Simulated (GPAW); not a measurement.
Entries from a set of simulations; values are calculated unless marked as measured.

## NbSi2N4 monolayer: simulated STM images

The cell holds 7 atoms: 4 N, 2 Si and 1 Nb. Cell: a = 2.936 Å, b = 2.936 Å, c = 21.084 Å, α = 90.0°, β = 90.0°, γ = 120.0°. Vacuum lies along c.

```xyz
7
Lattice="2.9365 0.0000 0.0000 -1.4682 2.5431 0.0000 0.0000 0.0000 21.0835" Properties=species:S:1:pos:R:3
N     0.0000    0.0000    7.0000
Si    0.0000    1.6954    7.5191
N     0.0000    1.6954    9.2786
Nb    0.0000    0.0000   10.5417
N     0.0000    1.6954   11.8049
Si    0.0000    1.6954   13.5644
N     0.0000    0.0000   14.0835
```

```yaml
method: GPAW, PAW setups; slab in vacuum (and 1 further level or step)
program: GPAW 26.7.0
settings_of_one_run: mode pw, cutoff 500 eV, PBE, k mesh (12, 12), fermi-dirac smearing, smearing width 0.05 eV, nbands 200, dipole on, probe 4.8 Å, height 3 Å, vac 7 Å, STM (-2, -1, 1.5) V, collinear spin, starting moments 0 0 0 1 0 0 0 μB
cost: 2 runs, 30 min in all on 1 thread of Intel Xeon Platinum 8488C (Sapphire Rapids), shared host (the runs of this entry)
notes: The images are of Tersoff-Hamann type: an s-wave tip, no tip-sample forces, heights closer than in a microscope. One magnetic start was tried; another order may lie lower. The layer’s cell and atoms come from the relaxation; spin-orbit coupling and temperature are left out.
work_function_upper_and_lower_face: 5.503 and 5.496 eV
dipole_along_the_normal: -2.9e-4 e Å
corrugation_at_minus_2_v: 0.357 Å
corrugation_at_minus_1_v: 0.336 Å
corrugation_at_1p5_v: 0.180 Å as printed, 0.14 Å or less without short-wave noise
```

At 1.5 V GPAW's map carries short-wave noise, which can't be real at this height: without waves under 1.5 Å it spans 0.14 Å against 0.18 Å printed. The reading below uses the filtered value, which may still be too high. The corrugation at constant current is largest at -2 V, where the tip height varies by 0.36 Å over the cell. Negative sample bias images filled states, positive bias empty ones.

[Logs are printed without paths, hosts, clocks, repeated set-up lines and the standing remarks that a program may print on its own settings, such as how far it seeks lower states.]

[Hosts, paths, dates, database ids (printed as entryN), source tags and the programs' standing remarks are cut or masked in the printed files.]
